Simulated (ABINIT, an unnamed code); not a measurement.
# Quasiparticle gap of ZnCdTeSe (zincblende [001] superlattice) (Pmm2) in ABINIT, part 2 of 3

Wanted: ground state, empty states, screening and self-energy for ZnCdTeSe (zincblende [001] superlattice) (Pmm2).

ABINIT 10.8.3; LDA and many-body steps on it, plane waves. Known limits of the many-body steps: not at the basis limit; mesh may overstate the screening; no spin-orbit coupling; coarse k mesh.

So far. Step 2 (Ground state): The gap is direct, at Γ.

The structure was built from a prototype and need not be the compound's stable phase.

### 3. Bands along the symmetry lines

Level of this step: DFT, LDA, plane waves, norm-conserving pseudopotentials (ABINIT).

Levels along a band path, at the cheap level, show where the edges lie and whether the meshes to come will hold them.

run.abi

```
acell 3*1.0 Angstrom
rprim 
  4.255382961394 0.000000000000 0.000000000000
  0.000000000000 4.206841292762 0.000000000000
  0.000000000000 0.000000000000 6.017789076836
ntypat 4
znucl 48 34 30 52
natom 4
typat 1 2 3 4
xred 
  0.000000000000 0.000000000000 0.143895198436
  0.500000000000 0.000000000000 0.394773256950
  0.500000000000 0.500000000000 0.608127872550
  0.000000000000 0.500000000000 0.851553511565
pp_dirpath "pseudos"
pseudos "Cd.upf, Se.upf, Zn.upf, Te.upf"
ecut 48
iscf -2
irdden 1
kptopt 0
nkpt 52
kpt 
  0.00000000 0.00000000 0.00000000
  0.00000000 0.12500000 0.00000000
  0.00000000 0.25000000 0.00000000
  0.00000000 0.37500000 0.00000000
  0.00000000 0.50000000 0.00000000
  0.12500000 0.50000000 0.00000000
  0.25000000 0.50000000 0.00000000
  0.37500000 0.50000000 0.00000000
  0.50000000 0.50000000 0.00000000
  0.50000000 0.37500000 0.00000000
  0.50000000 0.25000000 0.00000000
  0.50000000 0.12500000 0.00000000
  0.50000000 0.00000000 0.00000000
  0.37500000 0.00000000 0.00000000
  0.25000000 0.00000000 0.00000000
  0.12500000 0.00000000 0.00000000
  0.00000000 0.00000000 0.00000000
  0.00000000 0.00000000 -0.12500000
  0.00000000 0.00000000 -0.25000000
  0.00000000 0.00000000 -0.37500000
  0.00000000 0.00000000 -0.50000000
  0.00000000 0.12500000 -0.50000000
  0.00000000 0.25000000 -0.50000000
  0.00000000 0.37500000 -0.50000000
  0.00000000 0.50000000 -0.50000000
  0.12500000 0.50000000 -0.50000000
  0.25000000 0.50000000 -0.50000000
  0.37500000 0.50000000 -0.50000000
  0.50000000 0.50000000 -0.50000000
  0.50000000 0.37500000 -0.50000000
  0.50000000 0.25000000 -0.50000000
  0.50000000 0.12500000 -0.50000000
  0.50000000 0.00000000 -0.50000000
  0.37500000 0.00000000 -0.50000000
  0.25000000 0.00000000 -0.50000000
  0.12500000 0.00000000 -0.50000000
  0.00000000 0.00000000 -0.50000000
  0.00000000 0.50000000 0.00000000
  0.00000000 0.50000000 -0.12500000
  0.00000000 0.50000000 -0.25000000
  0.00000000 0.50000000 -0.37500000
  0.00000000 0.50000000 -0.50000000
  0.50000000 0.00000000 0.00000000
  0.50000000 0.00000000 -0.12500000
  0.50000000 0.00000000 -0.25000000
  0.50000000 0.00000000 -0.37500000
  0.50000000 0.00000000 -0.50000000
  0.50000000 0.50000000 0.00000000
  0.50000000 0.50000000 -0.12500000
  0.50000000 0.50000000 -0.25000000
  0.50000000 0.50000000 -0.37500000
  0.50000000 0.50000000 -0.50000000
istwfk *1
nband 51
nbdbuf 2
tolwfr 1e-08
nstep 40
prtwf 0
prtvol 0
indata_prefix "in"
outdata_prefix "out"
tmpdata_prefix "tmp"
```

Command:

```
OMP_NUM_THREADS=1 mpirun -n 4 abinit run.abi > log
```

Numbers of over 12 decimals in the logs are rounded to 6 here.

The log of the run:

```text
.Version 10.8.3 of ABINIT. v10.8.2 released Aug 2026.

 Symmetries : space group Pm m 2 (# 25); Bravais oP (primitive ortho.)
[... echo of the input left out ...]
== DATASET  1 ==================================================================
-   mpi_nproc: 4, omp_nthreads: 1 (-1 if OMP is not activated)

--- !DatasetInfo
iteration_state: {dtset: 1, }
dimensions: {natom: 4, nkpt: 52, mband: 51, nsppol: 1, nspinor: 1, nspden: 1, mpw: 11603, }
cutoff_energies: {ecut:  48.0, pawecutdg:  -1.0, }
electrons: {nelect:   8.80000000E+01, charge:   0.00000000E+00, occopt:   1.00000000E+00, tsmear:   1.00000000E-02, }

 Real(R)+Recip(G) space primitive vectors, cartesian coordinates (Bohr,Bohr^-1):
 R(1)=  8.0415084  0.0000000  0.0000000  G(1)=  0.1243548  0.0000000  0.0000000
 R(2)=  0.0000000  7.9497779  0.0000000  G(2)=  0.0000000  0.1257897  0.0000000
 R(3)=  0.0000000  0.0000000 11.3719732  G(3)=  0.0000000  0.0000000  0.0879355
 Unit cell volume ucvol=  7.2698984E+02 bohr^3
 Angles (23,13,12)=  9.00000000E+01  9.00000000E+01  9.00000000E+01 degrees

 getcut: wavevector=  0.0000  0.0000  0.0000  ngfft=  54  50  72
         ecut(hartree)=     48.000   => boxcut(ratio)=   2.01664

--- Pseudopotential description ------------------------------------------------
- Cd Generated using ONCVPSP code by D. R. Hamann
- 48.00000  20.00000  180309                  znucl, zion, pspdat
12 -1012 2 -1 1336                            pspcod,pspxc,lmax,lloc,mmax
     nproj     2     2     2
  pspatm : epsatm=   23.37058476
         --- l  ekb(1:nproj) -->
             0   94.865817    3.943170
             1    8.821348    1.309255
             2    2.251838   -0.763126
 pspatm: atomic psp has been read  and splines computed

- Se Generated using ONCVPSP code by D. R. Hamann
- 34.00000  24.00000  180309                  znucl, zion, pspdat
12 -1012 2 -1 1198                            pspcod,pspxc,lmax,lloc,mmax
     nproj     2     2     2
  pspatm : epsatm=   25.89836092
         --- l  ekb(1:nproj) -->
[...]
pspatm: atomic psp has been read  and splines computed

- Zn Generated using ONCVPSP code by D. R. Hamann
- 30.00000  20.00000  180309                  znucl, zion, pspdat
12 -1012 2 -1 1296                            pspcod,pspxc,lmax,lloc,mmax
     nproj     2     2     2
  pspatm : epsatm=   26.73031766
         --- l  ekb(1:nproj) -->
[...]
pspatm: atomic psp has been read  and splines computed

- Te Generated using ONCVPSP code by D. R. Hamann
- 52.00000  24.00000  180309                  znucl, zion, pspdat
12 -1012 2 -1 1278                            pspcod,pspxc,lmax,lloc,mmax
     nproj     2     2     2
  pspatm : epsatm=   29.40961451
         --- l  ekb(1:nproj) -->
[...]
pspatm: atomic psp has been read  and splines computed

--------------------------------------------------------------------------------

[...]
Non-SCF case, kpt    3 (  0.00000  0.25000  0.00000), residuals and eigenvalues=
[...]
Non-SCF case, kpt   51 (  0.50000  0.50000 -0.37500), residuals and eigenvalues=
[...]
Non-SCF case, kpt   52 (  0.50000  0.50000 -0.50000), residuals and eigenvalues=
[...]
-5.5437E-02 -5.2715E-02 -5.6329E-03  2.7992E-02  7.9659E-02  8.2992E-02
  8.8260E-02  9.1968E-02  3.5448E-01  3.5569E-01  3.6333E-01  3.7470E-01
[...]
--- !ResultsGS
iteration_state: {dtset: 1, }
comment   : Summary of ground state results
lattice_vectors:
- [  8.0415084,   0.0000000,   0.0000000, ]
- [  0.0000000,   7.9497779,   0.0000000, ]
- [  0.0000000,   0.0000000,  11.3719732, ]
lattice_lengths: [   8.04151,    7.94978,   11.37197, ]
lattice_angles: [ 90.000,  90.000,  90.000, ] # degrees, (23, 13, 12)
lattice_volume:   7.2698984E+02
convergence: {deltae:  0.000E+00, res2:  0.000E+00, residm:  9.980E-09, diffor:  0.000E+00, }
etotal    :  -1.00671870E+03
entropy   :   0.00000000E+00
fermie    :   1.91786820E-01
cartesian_stress_tensor: null
pressure_GPa: null
xred      :
- [  0.0000E+00,   0.0000E+00,   1.4390E-01, Cd]
- [  5.0000E-01,   0.0000E+00,   3.9477E-01, Se]
- [  5.0000E-01,   5.0000E-01,   6.0813E-01, Zn]
- [  0.0000E+00,   5.0000E-01,   8.5155E-01, Te]
cartesian_forces: null
force_length_stats: {min: null, max: null, mean: null, }

 Integrated electronic density in atomic spheres:
 ------------------------------------------------
 Atom  Sphere_radius  Integrated_density
[...]
================================================================================

 ----iterations are completed or convergence reached----

 Mean square residual over all n,k,spin=   52.428E-10; max=  99.795E-10
 reduced coordinates (array xred) for    4 atoms
[...]
cartesian coordinates (angstrom) at end:
    1      0.000000     0.000000     0.865931
    2      2.127691     0.000000     2.375662
    3      2.127691     2.103421     3.659585
    4      0.000000     2.103421     5.124469
 length scales=  1.889726125908  1.889726125908  1.889726125908 bohr
              =  1.000000000000  1.000000000000  1.000000000000 angstroms
 prteigrs : about to open file out_EIG
 Eigenvalues (hartree) for nkpt=  52  k points:
 kpt#   1, nband= 51, wtk=  1.00000, kpt=  0.0000  0.0000  0.0000 (reduced coord)
[...]
kpt#   2, nband= 51, wtk=  1.00000, kpt=  0.0000  0.1250  0.0000 (reduced coord)
[...]
kpt#   3, nband= 51, wtk=  1.00000, kpt=  0.0000  0.2500  0.0000 (reduced coord)
[...]
kpt#  51, nband= 51, wtk=  1.00000, kpt=  0.5000  0.5000 -0.3750 (reduced coord)
[...]
0.42788    0.44650    0.45263
 kpt#  52, nband= 51, wtk=  1.00000, kpt=  0.5000  0.5000 -0.5000 (reduced coord)
[...]
-0.10202   -0.06492   -0.06426   -0.06035   -0.05544   -0.05272   -0.00563    0.02799
   0.07966    0.08299    0.08826    0.09197    0.35448    0.35569    0.36333    0.37470
   0.40108    0.41066    0.43577

== END DATASET(S) ==============================================================
================================================================================

 -outvars: echo values of variables after computation  --------
            nband          51
             nkpt          52
          spgroup          25
 [... the other variables as echoed above ...]

 Calculation completed.
```

Numbers from this step:

```yaml
gap: 0.4669 eV
k_of_the_valence_top: 0, 0, 0
k_of_the_conduction_bottom: 0, 0, 0
least_direct_gap: 0.4669 eV
```

The gap is 0.467 eV, as in the run before at this level.

Electronic bands along the path, in eV, zero at the top of the highest filled band:

```csv
point,band 41,band 42,band 43,band 44,band 45,band 46,band 47,band 48
Γ,-2.48,-0.35,-0.18,0.00,0.47,2.45,2.75,4.85
halfway,-2.29,-2.10,-1.08,-0.39,2.21,2.72,4.32,5.11
X,-2.93,-2.50,-1.40,-0.93,3.25,3.25,4.92,4.93
halfway,-2.75,-2.34,-2.16,-2.06,3.10,3.19,3.62,3.97
S,-2.62,-2.47,-2.25,-2.10,2.21,2.37,2.41,2.94
halfway,-2.65,-2.63,-2.41,-1.61,3.15,3.22,3.65,3.87
Y,-2.90,-2.60,-1.80,-0.41,2.58,3.99,4.83,5.05
halfway,-2.48,-2.22,-1.14,-0.15,1.93,3.23,4.55,4.66
Γ,-2.48,-0.35,-0.18,0.00,0.47,2.45,2.75,4.85
halfway,-2.25,-1.66,-0.60,-0.36,1.77,2.58,3.09,4.24
Z,-2.09,-1.83,-1.19,-0.76,2.64,2.89,3.33,3.81
halfway,-1.66,-1.61,-1.25,-1.04,2.47,2.79,4.62,5.00
U,-1.36,-1.17,-1.01,-0.90,1.37,2.04,5.18,5.32
halfway,-2.76,-2.55,-1.75,-1.57,2.93,3.73,4.58,4.77
R,-3.05,-2.96,-2.82,-2.72,4.43,4.46,4.67,4.98
halfway,-3.05,-2.17,-1.68,-1.61,3.01,3.68,4.57,4.68
T,-1.78,-1.16,-1.06,-0.32,1.26,2.34,5.06,5.42
halfway,-1.94,-1.57,-1.34,-0.55,2.21,3.11,4.59,4.83
Z,-2.09,-1.83,-1.19,-0.76,2.64,2.89,3.33,3.81
jump to X,-2.93,-2.50,-1.40,-0.93,3.25,3.25,4.92,4.93
halfway,-2.02,-1.74,-1.38,-0.92,2.30,2.72,4.80,5.23
U,-1.36,-1.17,-1.01,-0.90,1.37,2.04,5.18,5.32
jump to Y,-2.90,-2.60,-1.80,-0.41,2.58,3.99,4.83,5.05
halfway,-1.91,-1.90,-1.79,-0.37,1.99,3.15,4.86,5.15
T,-1.78,-1.16,-1.06,-0.32,1.26,2.34,5.06,5.42
jump to S,-2.62,-2.47,-2.25,-2.10,2.21,2.37,2.41,2.94
```

### 4. Empty states on the mesh, 4×4×2 mesh, 294 bands

The sums over transitions need many empty states on a uniform mesh; this step solves for them.

run.abi

```
acell 3*1.0 Angstrom
rprim 
  4.255382961394 0.000000000000 0.000000000000
  0.000000000000 4.206841292762 0.000000000000
  0.000000000000 0.000000000000 6.017789076836
ntypat 4
znucl 48 34 30 52
natom 4
typat 1 2 3 4
xred 
  0.000000000000 0.000000000000 0.143895198436
  0.500000000000 0.000000000000 0.394773256950
  0.500000000000 0.500000000000 0.608127872550
  0.000000000000 0.500000000000 0.851553511565
pp_dirpath "pseudos"
pseudos "Cd.upf, Se.upf, Zn.upf, Te.upf"
ecut 48
ngkpt 4 4 2
nshiftk 1
shiftk 0 0 0
kptopt 1
chksymbreak 0
iscf -2
irdden 1
istwfk *1
nband 294
nbdbuf 26
tolwfr 1e-09
nstep 60
prtvol 0
indata_prefix "in"
outdata_prefix "out"
tmpdata_prefix "tmp"
```

The log of the run:

```text
.Version 10.8.3 of ABINIT. v10.8.2 released Aug 2026.

 Symmetries : space group Pm m 2 (# 25); Bravais oP (primitive ortho.)
[... echo of the input left out ...]
== DATASET  1 ==================================================================
-   mpi_nproc: 4, omp_nthreads: 1 (-1 if OMP is not activated)

--- !DatasetInfo
iteration_state: {dtset: 1, }
dimensions: {natom: 4, nkpt: 18, mband: 294, nsppol: 1, nspinor: 1, nspden: 1, mpw: 11595, }
cutoff_energies: {ecut:  48.0, pawecutdg:  -1.0, }
electrons: {nelect:   8.80000000E+01, charge:   0.00000000E+00, occopt:   1.00000000E+00, tsmear:   1.00000000E-02, }

 Real(R)+Recip(G) space primitive vectors, cartesian coordinates (Bohr,Bohr^-1):
 R(1)=  8.0415084  0.0000000  0.0000000  G(1)=  0.1243548  0.0000000  0.0000000
 R(2)=  0.0000000  7.9497779  0.0000000  G(2)=  0.0000000  0.1257897  0.0000000
 R(3)=  0.0000000  0.0000000 11.3719732  G(3)=  0.0000000  0.0000000  0.0879355
 Unit cell volume ucvol=  7.2698984E+02 bohr^3
 Angles (23,13,12)=  9.00000000E+01  9.00000000E+01  9.00000000E+01 degrees

 getcut: wavevector=  0.0000  0.0000  0.0000  ngfft=  54  50  72
         ecut(hartree)=     48.000   => boxcut(ratio)=   2.01664

--- Pseudopotential description ------------------------------------------------
- Cd Generated using ONCVPSP code by D. R. Hamann
- 48.00000  20.00000  180309                  znucl, zion, pspdat
12 -1012 2 -1 1336                            pspcod,pspxc,lmax,lloc,mmax
     nproj     2     2     2
  pspatm : epsatm=   23.37058476
         --- l  ekb(1:nproj) -->
             0   94.865817    3.943170
             1    8.821348    1.309255
             2    2.251838   -0.763126
 pspatm: atomic psp has been read  and splines computed

- Se Generated using ONCVPSP code by D. R. Hamann
- 34.00000  24.00000  180309                  znucl, zion, pspdat
12 -1012 2 -1 1198                            pspcod,pspxc,lmax,lloc,mmax
     nproj     2     2     2
  pspatm : epsatm=   25.89836092
         --- l  ekb(1:nproj) -->
[...]
pspatm: atomic psp has been read  and splines computed

- Zn Generated using ONCVPSP code by D. R. Hamann
- 30.00000  20.00000  180309                  znucl, zion, pspdat
12 -1012 2 -1 1296                            pspcod,pspxc,lmax,lloc,mmax
     nproj     2     2     2
  pspatm : epsatm=   26.73031766
         --- l  ekb(1:nproj) -->
[...]
pspatm: atomic psp has been read  and splines computed

- Te Generated using ONCVPSP code by D. R. Hamann
- 52.00000  24.00000  180309                  znucl, zion, pspdat
12 -1012 2 -1 1278                            pspcod,pspxc,lmax,lloc,mmax
     nproj     2     2     2
  pspatm : epsatm=   29.40961451
         --- l  ekb(1:nproj) -->
[...]
pspatm: atomic psp has been read  and splines computed

--------------------------------------------------------------------------------

[...]
prteigrs : about to open file out_EIG
 Non-SCF case, kpt    1 (  0.00000  0.00000  0.00000), residuals and eigenvalues=
  8.72E-10  4.60E-10  7.54E-10  5.10E-10  6.27E-10  1.13E-10  2.15E-10  3.23E-10
  1.80E-10  4.84E-10  8.44E-11  8.66E-10  6.02E-10  1.31E-10  2.17E-10  2.28E-10
  1.68E-10  2.63E-10  6.48E-10  2.43E-10  1.42E-10  3.23E-10  2.25E-10  3.55E-10
[...]
4.03E-04  2.84E-04  1.20E-03  2.09E-04  7.31E-04  3.15E-03
 -7.4063E+00 -5.6263E+00 -5.2030E+00 -5.2027E+00 -5.2024E+00 -4.4034E+00
 -3.7972E+00 -3.7964E+00 -3.7960E+00 -3.5584E+00 -2.7360E+00 -2.7359E+00
[...]
3.6091E+00  3.6172E+00  3.6199E+00  3.6274E+00  3.6603E+00  3.6744E+00
 prteigrs : prtvol=0 or 1, do not print more k-points.

--- !ResultsGS
iteration_state: {dtset: 1, }
comment   : Summary of ground state results
lattice_vectors:
- [  8.0415084,   0.0000000,   0.0000000, ]
- [  0.0000000,   7.9497779,   0.0000000, ]
- [  0.0000000,   0.0000000,  11.3719732, ]
lattice_lengths: [   8.04151,    7.94978,   11.37197, ]
lattice_angles: [ 90.000,  90.000,  90.000, ] # degrees, (23, 13, 12)
lattice_volume:   7.2698984E+02
convergence: {deltae:  0.000E+00, res2:  0.000E+00, residm:  9.943E-10, diffor:  0.000E+00, }
etotal    :  -1.00671870E+03
entropy   :   0.00000000E+00
fermie    :   1.91786820E-01
cartesian_stress_tensor: null
pressure_GPa: null
xred      :
- [  0.0000E+00,   0.0000E+00,   1.4390E-01, Cd]
- [  5.0000E-01,   0.0000E+00,   3.9477E-01, Se]
- [  5.0000E-01,   5.0000E-01,   6.0813E-01, Zn]
- [  0.0000E+00,   5.0000E-01,   8.5155E-01, Te]
cartesian_forces: null
force_length_stats: {min: null, max: null, mean: null, }

 Integrated electronic density in atomic spheres:
 ------------------------------------------------
 Atom  Sphere_radius  Integrated_density
[...]
================================================================================

 ----iterations are completed or convergence reached----

 Mean square residual over all n,k,spin=   35.875E-11; max=  99.427E-11
 reduced coordinates (array xred) for    4 atoms
[...]
0.500000000000      0.500000000000      0.608127872550
       0.000000000000      0.500000000000      0.851553511565

 cartesian coordinates (angstrom) at end:
    1      0.000000     0.000000     0.865931
    2      2.127691     0.000000     2.375662
    3      2.127691     2.103421     3.659585
    4      0.000000     2.103421     5.124469
 length scales=  1.889726125908  1.889726125908  1.889726125908 bohr
              =  1.000000000000  1.000000000000  1.000000000000 angstroms
 prteigrs : about to open file out_EIG
 Eigenvalues (hartree) for nkpt=  18  k points:
 kpt#   1, nband=294, wtk=  0.03125, kpt=  0.0000  0.0000  0.0000 (reduced coord)
[...]
3.41389    3.42957    3.43729    3.45483    3.45871    3.46152    3.47738    3.52047
   3.52873    3.53366    3.54232    3.55245    3.57472    3.57854    3.58252    3.60804
   3.60907    3.61724    3.61992    3.62745    3.66028    3.67444
 prteigrs : prtvol=0 or 1, do not print more k-points.

== END DATASET(S) ==============================================================
================================================================================

 -outvars: echo values of variables after computation  --------
            nband         294
             nkpt          18
          spgroup          25
 [... the other variables as echoed above ...]

 Calculation completed.
```

This step gave:

```
gap                                                           : 0.4669 eV
k of the valence top                                          : 0, 0, 0
k of the conduction bottom                                    : 0, 0, 0
least direct gap                                              : 0.4669 eV
k points computed                                             : 18
lowest point of the top converged band, above the valence top : 85.7009 eV
```

On this mesh the gap is 0.467 eV.

[end of part 2 of 3]

[Paths, hosts, dates, memory and timing lines, banners, echoed tables and standing remarks are left out of the program output.]

[Logs are printed without paths, hosts, clocks, repeated set-up lines and the standing remarks that a program may print on its own settings, such as how far it seeks lower states.]

[Runs of the session that timed out or met a known fault of the program may be left out.]

[Hosts, paths, dates, database ids (printed as entryN), source tags and the programs' standing remarks are cut or masked in the printed files.]

[G0W0 gaps are taken among the corrected bands and points alone; a level outside them can change the order at an edge.]

[Where the unnamed code stands beside ABINIT at settings called matched, ABINIT's density can come from a denser mesh and the files from another edition; pairs whose starting gaps differed by over 0.03 eV were left out, so agreement reads better than it is.]
